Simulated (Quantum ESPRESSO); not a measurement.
# Grüneisen parameters and expansion of PbS (Fm-3m), part 2 of 6

Aim: how the vibrations of PbS shift with volume, and the expansion that follows.

Quantum ESPRESSO 7.5; DFT LDA, scalar-relativistic, plane waves, GBRV ultrasoft pseudopotentials.

So far. Step 2 (A first coarse run): The start is under -2.8 GPa at this level and looks like an insulator or semiconductor on this mesh.

The database entry behind the starting cell differs from later determinations by our own check (about 0.1 % short), so it need not match the best structure at ambient conditions.

## Step 3: Relaxation

Phonons are second derivatives about a minimum, so cell and atoms are relaxed first, inside the symmetry of the start.

Input file relax.in:

```
 &control
    calculation='vc-relax',
    prefix='x',
    outdir='./tmp',
    pseudo_dir='./pseudo',
    tprnfor=.true.,
    tstress=.true.,
    forc_conv_thr=2.0d-05,
    etot_conv_thr=1.0d-07,
    nstep=40,
 /
 &system
    ibrav=0,
    nat=2,
    ntyp=2,
    ecutwfc=40.0,
    ecutrho=240.0,
    occupations='smearing',
    smearing='gaussian',
    degauss=0.002,
 /
 &electrons
    conv_thr=1.0d-11,
    mixing_beta=0.7,
    electron_maxstep=100,
 /
 &ions
 /
 &cell
    press_conv_thr=0.1,
 /
ATOMIC_SPECIES
 Pb    207.2000  Pb.upf
 S      32.0600  S.upf
CELL_PARAMETERS angstrom
     0.000000000    2.965750000    2.965750000
     2.965750000    0.000000000    2.965750000
     2.965750000    2.965750000    0.000000000
ATOMIC_POSITIONS crystal
 Pb     0.000000000   0.000000000   0.000000000
 S      0.500000000   0.500000000   0.500000000
K_POINTS automatic
 10 10 10 0 0 0
```

On the command line:

```bash
OMP_NUM_THREADS=1 mpirun -n 8 pw.x -nk 8 -in relax.in > relax.out
```

What it wrote:

```text
[banner, memory and clock lines left out]
Program PWSCF v.7.5

     Message from routine setup:
     using ibrav=0 with symmetry is DISCOURAGED, use correct ibrav instead

     G-vector sticks info

     bravais-lattice index     =            0
     lattice parameter (alat)  =       7.9259  a.u.
     unit-cell volume          =     352.0710 (a.u.)^3
     number of atoms/cell      =            2
     number of atomic types    =            2
     number of electrons       =        20.00
     number of Kohn-Sham states=           14
     kinetic-energy cutoff     =      40.0000  Ry
     charge density cutoff     =     240.0000  Ry
     scf convergence threshold =      1.0E-11
     mixing beta               =       0.7000
     number of iterations used =            8  plain     mixing
     energy convergence thresh.=      1.0E-07
     force convergence thresh. =      2.0E-05
     press convergence thresh. =      1.0E-01
     Exchange-correlation=  SLA  PZ   NOGX NOGC
                           (   1   1   0   0   0   0   0)
     nstep                     =           40

     celldm(1)=   7.925897  celldm(2)=   0.000000  celldm(3)=   0.000000
     celldm(4)=   0.000000  celldm(5)=   0.000000  celldm(6)=   0.000000

     crystal axes: (cart. coord. in units of alat)
               a(1) = (   0.000000   0.707107   0.707107 )
               a(2) = (   0.707107   0.000000   0.707107 )
               a(3) = (   0.707107   0.707107   0.000000 )

     reciprocal axes: (cart. coord. in units 2 pi/alat)
               b(1) = ( -0.707107  0.707107  0.707107 )
               b(2) = (  0.707107 -0.707107  0.707107 )
               b(3) = (  0.707107  0.707107 -0.707107 )

     PseudoPot. # 1 for Pb read from file:
     ./pseudo/Pb.upf
     Pseudo is Ultrasoft + core correction, Zval = 14.0
     Using radial grid of  899 points,  6 beta functions with:
                l(1) =   0
                l(2) =   0
                l(3) =   1
                l(4) =   1
                l(5) =   2
                l(6) =   2
     Q(r) pseudized with  6 coefficients,  rinner =    1.000   1.000   1.000
                                                       1.000   1.000

     PseudoPot. # 2 for S  read from file:
     ./pseudo/S.upf
     Pseudo is Ultrasoft + core correction, Zval =  6.0
     Using radial grid of  907 points,  6 beta functions with:
                l(1) =   0
                l(2) =   0
                l(3) =   1
                l(4) =   1
                l(5) =   2
                l(6) =   2
     Q(r) pseudized with  8 coefficients,  rinner =    1.300   1.300   1.300
                                                       1.300   1.300

     atomic species   valence    mass     pseudopotential
     Pb               14.00   207.20000     Pb( 1.00)
     S                 6.00    32.06000     S ( 1.00)

     48 Sym. Ops., with inversion, found

   Cartesian axes

     site n.     atom                  positions (alat units)
         1        Pb     tau(   1) = (   0.0000000   0.0000000   0.0000000  )
         2        S      tau(   2) = (   0.7071068   0.7071068   0.7071068  )

     number of k points=    47  Gaussian smearing, width (Ry)=  0.0020
                       cart. coord. in units 2pi/alat
        k(    1) = (   0.0000000   0.0000000   0.0000000), wk =   0.0020000
        k(    2) = (   0.0707107   0.0707107  -0.0707107), wk =   0.0160000
        k(    3) = (   0.1414214   0.1414214  -0.1414214), wk =   0.0160000
        k(    4) = (   0.2121320   0.2121320  -0.2121320), wk =   0.0160000
        k(    5) = (   0.2828427   0.2828427  -0.2828427), wk =   0.0160000
        k(    6) = (  -0.3535534  -0.3535534   0.3535534), wk =   0.0080000
        k(    7) = (   0.1414214  -0.0000000   0.0000000), wk =   0.0120000
        k(    8) = (   0.2121320   0.0707107  -0.0707107), wk =   0.0480000
        k(    9) = (   0.2828427   0.1414214  -0.1414214), wk =   0.0480000
        k(   10) = (   0.3535534   0.2121320  -0.2121320), wk =   0.0480000
        k(   11) = (  -0.2828427  -0.4242641   0.4242641), wk =   0.0480000
        k(   12) = (  -0.2121320  -0.3535534   0.3535534), wk =   0.0480000
        k(   13) = (  -0.1414214  -0.2828427   0.2828427), wk =   0.0480000
        k(   14) = (  -0.0707107  -0.2121320   0.2121320), wk =   0.0480000
        k(   15) = (   0.0000000  -0.1414214   0.1414214), wk =   0.0240000
        k(   16) = (   0.2828427  -0.0000000   0.0000000), wk =   0.0120000
[...]
Dense  grid:    22219 G-vectors     FFT dimensions: (  40,  40,  40)

     Smooth grid:    12039 G-vectors     FFT dimensions: (  32,  32,  32)

     Check: negative core charge=   -0.000005

     Initial potential from superposition of free atoms

     starting charge      19.9982, renormalised to      20.0000

     negative rho (up, down):  1.668E-02 0.000E+00
     Starting wfcs are   13 randomized atomic wfcs +    1 random wfcs

     per-process dynamical memory:    30.8 Mb

     Self-consistent Calculation

     iteration #  1     ecut=    40.00 Ry     beta= 0.70
     Davidson diagonalization with overlap
     ethr =  1.00E-02,  avg # of iterations =  4.1

     Threshold (ethr) on eigenvalues was too large:
     Diagonalizing with lowered threshold

     Davidson diagonalization with overlap
     ethr =  5.72E-04,  avg # of iterations =  1.1

     negative rho (up, down):  1.551E-02 0.000E+00

     total energy              =    -188.14809374 Ry
     estimated scf accuracy    <       0.11170873 Ry

     iteration #  2     ecut=    40.00 Ry     beta= 0.70
     Davidson diagonalization with overlap
     ethr =  5.59E-04,  avg # of iterations =  2.1

     negative rho (up, down):  1.603E-02 0.000E+00

     total energy              =    -188.17434302 Ry
     estimated scf accuracy    <       0.10761653 Ry

     iteration #  3     ecut=    40.00 Ry     beta= 0.70
     Davidson diagonalization with overlap
     ethr =  5.38E-04,  avg # of iterations =  2.0

     negative rho (up, down):  1.592E-02 0.000E+00

     total energy              =    -188.19685397 Ry
     estimated scf accuracy    <       0.00054363 Ry

     iteration #  4     ecut=    40.00 Ry     beta= 0.70
     Davidson diagonalization with overlap
     ethr =  2.72E-06,  avg # of iterations =  6.0

     negative rho (up, down):  1.595E-02 0.000E+00

     total energy              =    -188.19705493 Ry
     estimated scf accuracy    <       0.00002373 Ry

     iteration #  5     ecut=    40.00 Ry     beta= 0.70
     Davidson diagonalization with overlap
     ethr =  1.19E-07,  avg # of iterations = 11.0

[...]
Initial potential from superposition of free atoms

     starting charge      19.9982, renormalised to      20.0000

[...]
Starting wfcs are   13 randomized atomic wfcs +    1 random wfcs

     per-process dynamical memory:    34.5 Mb

     Self-consistent Calculation

[...]
c_bands:  1 eigenvalues not converged
     c_bands:  2 eigenvalues not converged
     c_bands:  1 eigenvalues not converged
     c_bands:  2 eigenvalues not converged
     c_bands:  1 eigenvalues not converged
[...]
c_bands:  1 eigenvalues not converged
[...]
c_bands:  1 eigenvalues not converged
[...]
c_bands:  1 eigenvalues not converged
     c_bands:  2 eigenvalues not converged
[...]
total energy              =    -188.19857941 Ry
[...]
iteration # 13     ecut=    40.00 Ry     beta= 0.70
     Davidson diagonalization with overlap
     ethr =  1.00E-13,  avg # of iterations =  1.1

[...]
total energy              =    -188.19857941 Ry
     estimated scf accuracy    <          1.3E-11 Ry

     iteration # 14     ecut=    40.00 Ry     beta= 0.70
     Davidson diagonalization with overlap
     ethr =  1.00E-13,  avg # of iterations =  1.0

[...]
total energy              =    -188.19857941 Ry
     estimated scf accuracy    <          8.9E-12 Ry

     iteration # 15     ecut=    40.00 Ry     beta= 0.70
     Davidson diagonalization with overlap
     ethr =  1.00E-13,  avg # of iterations =  1.0

     negative rho (up, down):  1.615E-02 0.000E+00

     total energy              =    -188.19857941 Ry
     estimated scf accuracy    <          7.4E-12 Ry

     iteration # 16     ecut=    40.00 Ry     beta= 0.70
     Davidson diagonalization with overlap
     ethr =  1.00E-13,  avg # of iterations =  1.0

     negative rho (up, down):  1.615E-02 0.000E+00

     total energy              =    -188.19857941 Ry
     estimated scf accuracy    <          7.1E-12 Ry

     iteration # 17     ecut=    40.00 Ry     beta= 0.70
     Davidson diagonalization with overlap
     ethr =  1.00E-13,  avg # of iterations =  1.0

     negative rho (up, down):  1.615E-02 0.000E+00

     total energy              =    -188.19857941 Ry
     estimated scf accuracy    <          6.9E-12 Ry

     iteration # 18     ecut=    40.00 Ry     beta= 0.70
     Davidson diagonalization with overlap
     ethr =  1.00E-13,  avg # of iterations =  1.0

     negative rho (up, down):  1.615E-02 0.000E+00

     total energy              =    -188.19857941 Ry
     estimated scf accuracy    <          7.8E-12 Ry

     iteration # 19     ecut=    40.00 Ry     beta= 0.70
     Davidson diagonalization with overlap
     ethr =  1.00E-13,  avg # of iterations =  1.0

     negative rho (up, down):  1.615E-02 0.000E+00

     total energy              =    -188.19857941 Ry
     estimated scf accuracy    <          6.6E-12 Ry

     iteration # 20     ecut=    40.00 Ry     beta= 0.70
     Davidson diagonalization with overlap
     ethr =  1.00E-13,  avg # of iterations =  1.0

     negative rho (up, down):  1.615E-02 0.000E+00

     End of self-consistent calculation

          k = 0.0000 0.0000 0.0000 (  1459 PWs)   bands (ev):

[...]
k = 0.1436-0.0000 0.0000 (  1427 PWs)   bands (ev):

[...]
k = 0.2154 0.0718-0.0718 (  1424 PWs)   bands (ev):

[...]
k = 0.2872 0.1436-0.1436 (  1424 PWs)   bands (ev):

[...]
k = 0.3591 0.2154-0.2154 (  1436 PWs)   bands (ev):

[...]
k = 0.0000-0.1436 0.1436 (  1432 PWs)   bands (ev):

[...]
k = 0.2872-0.0000 0.0000 (  1435 PWs)   bands (ev):

[...]
k = 0.3591 0.0718-0.0718 (  1431 PWs)   bands (ev):

[...]
k = 0.4309 0.1436-0.1436 (  1429 PWs)   bands (ev):

[...]
k = 0.0000-0.2872 0.2872 (  1430 PWs)   bands (ev):

[...]
k = 0.4309-0.0000 0.0000 (  1435 PWs)   bands (ev):

[...]
k = 0.5027 0.0718-0.0718 (  1429 PWs)   bands (ev):

[...]
k = 0.5745-0.0000 0.0000 (  1423 PWs)   bands (ev):

[...]
k =-0.7181 0.0000-0.0000 (  1428 PWs)   bands (ev):

[...]
k = 0.2872 0.1436 0.0000 (  1427 PWs)   bands (ev):

[...]
k = 0.3591 0.2154-0.0718 (  1430 PWs)   bands (ev):

[...]
k =-0.2154-0.3591 0.5027 (  1442 PWs)   bands (ev):

[...]
k = 0.4309 0.1436-0.0000 (  1431 PWs)   bands (ev):

[...]
k =-0.2154-0.5027 0.6463 (  1444 PWs)   bands (ev):

[...]
k =-0.1436-0.4309 0.5745 (  1435 PWs)   bands (ev):

[...]
k =-0.0718-0.3591 0.5027 (  1440 PWs)   bands (ev):

[...]
k = 0.0000-0.2872 0.4309 (  1433 PWs)   bands (ev):

    -7.8120  -7.7480  -7.7343  -7.7009  -7.6949  -3.5536   0.6323   5.0438
[...]
k =-0.1436-0.5745 0.7181 (  1439 PWs)   bands (ev):

    -7.8915  -7.7622  -7.7153  -7.6812  -7.6745  -3.2255   1.1356   4.4087
[...]
k =-0.0718-0.5027 0.6463 (  1438 PWs)   bands (ev):

    -7.8886  -7.7512  -7.7228  -7.6905  -7.6707  -3.0319   0.9030   3.9941
[...]
k = 0.0000-0.4309 0.5745 (  1441 PWs)   bands (ev):

    -7.8655  -7.7380  -7.7292  -7.7060  -7.6751  -3.0348   0.6180   4.1120
     5.2892   7.4578  11.3676  13.0971  13.8215  16.1216

          k =-0.7181 0.1436-0.0000 (  1428 PWs)   bands (ev):

    -7.9166  -7.7649  -7.7101  -7.6778  -7.6668  -2.9850   1.3058   3.5636
     5.0781   6.0867  12.8142  13.5479  14.4787  15.2228

          k =-0.1436-0.4309 0.7181 (  1452 PWs)   bands (ev):

    -7.8619  -7.7375  -7.7359  -7.7024  -7.6749  -3.1283   0.6830   4.6744
     4.7571   7.6879  11.1963  13.2904  13.4714  16.3130

          k =-0.0718-0.3591 0.6463 (  1434 PWs)   bands (ev):

    -7.8669  -7.7375  -7.7206  -7.7200  -7.6707  -3.0131   0.6633   4.4300
     4.5472   7.9620  10.9457  13.4857  13.5928  16.4195

          k =-0.7181 0.2872-0.0000 (  1436 PWs)   bands (ev):

    -7.8838  -7.7390  -7.7283  -7.7057  -7.6668  -2.9584   0.8686   3.9712
     4.5405   7.5934  11.5306  13.3247  13.9469  16.3943

     the Fermi energy is     9.1310 ev

!    total energy              =    -188.19857941 Ry
     estimated scf accuracy    <          1.7E-14 Ry
     smearing contrib. (-TS)   =      -0.00000284 Ry
     internal energy E=F+TS    =    -188.19857657 Ry

     The total energy is F=E-TS. E is the sum of the following terms:
     one-electron contribution =     -34.28974080 Ry
     hartree contribution      =      30.59844455 Ry
     xc contribution           =     -71.54699491 Ry
     ewald contribution        =    -112.96028541 Ry

     convergence has been achieved in  20 iterations

     negative rho (up, down):  1.615E-02 0.000E+00

     Forces acting on atoms (cartesian axes, Ry/au):

     atom    1 type  1   force =     0.00000000   -0.00000000   -0.00000000
     atom    2 type  2   force =    -0.00000000    0.00000000    0.00000000

     Total force =     0.000000     Total SCF correction =     0.000000

     Computing stress (Cartesian axis) and pressure

     negative rho (up, down):  1.615E-02 0.000E+00
          total   stress  (Ry/bohr**3)                   (kbar)     P=        0.17
   0.00000114   0.00000000   0.00000000            0.17        0.00        0.00
   0.00000000   0.00000114  -0.00000000            0.00        0.17       -0.00
  -0.00000000   0.00000000   0.00000114           -0.00        0.00        0.17

     XML data file, charge density, pseudopotentials, collected wavefunctions
```

Run time: 17 s. Hardware: 8 MPI ranks of Arm Neoverse V2, shared host.

The steps of the relaxation:

| step | energy less that of the first step (eV) | largest force (eV/Å) | volume (Å³) |
| --- | --- | --- | --- |
| 1 | 0.0000 | 0.0000 | 52.17 |
| 2 | -0.0105 | 0.0000 | 51.45 |
| 3 | -0.0195 | 0.0000 | 50.38 |
| 4 | -0.0206 | 0.0000 | 49.78 |
| 5 | -0.0206 | 0.0000 | 49.81 |
| 6 | -0.0206 | 0.0000 | 49.81 |
| 7 | -0.0202 | 0.0000 | 49.81 |

| conventional cell, symmetrised | before | after | change |
| --- | --- | --- | --- |
| a (Å) | 5.931 | 5.841 | -1.5 % |
| b (Å) | 5.931 | 5.841 | -1.5 % |
| c (Å) | 5.931 | 5.841 | -1.5 % |
| volume (Å³/atom) | 26.09 | 24.91 | -4.5 % |

The relaxed structure:

```xyz
2
Lattice="0.0000 2.9203 2.9203 2.9203 0.0000 2.9203 2.9203 2.9203 0.0000" Properties=species:S:1:pos:R:3 pbc="T T T"
Pb    0.0000    0.0000    0.0000
S     2.9203    2.9203    2.9203
```

Numbers from this step:

| Item | Value |
| --- | --- |
| volume per atom | 24.91 Å³ |
| pressure | 0.017 GPa |
| gap on the k-mesh | 0.05840 eV |

After the last step pw.x solved the final cell once more on a basis chosen for it, which moves the energy without moving the atoms.

(Continued in part 3 of 6.)

[Logs are printed without paths, hosts, clocks, repeated set-up lines and the standing remarks that a program may print on its own settings, such as how far it seeks lower states.]

[Hosts, paths, dates, database ids (printed as entryN), source tags and the programs' standing remarks are cut or masked in the printed files.]

[A step with changed settings may run another functional than the one named; its input shows which.]

[Of the runs on displaced cells, only some may be shown.]
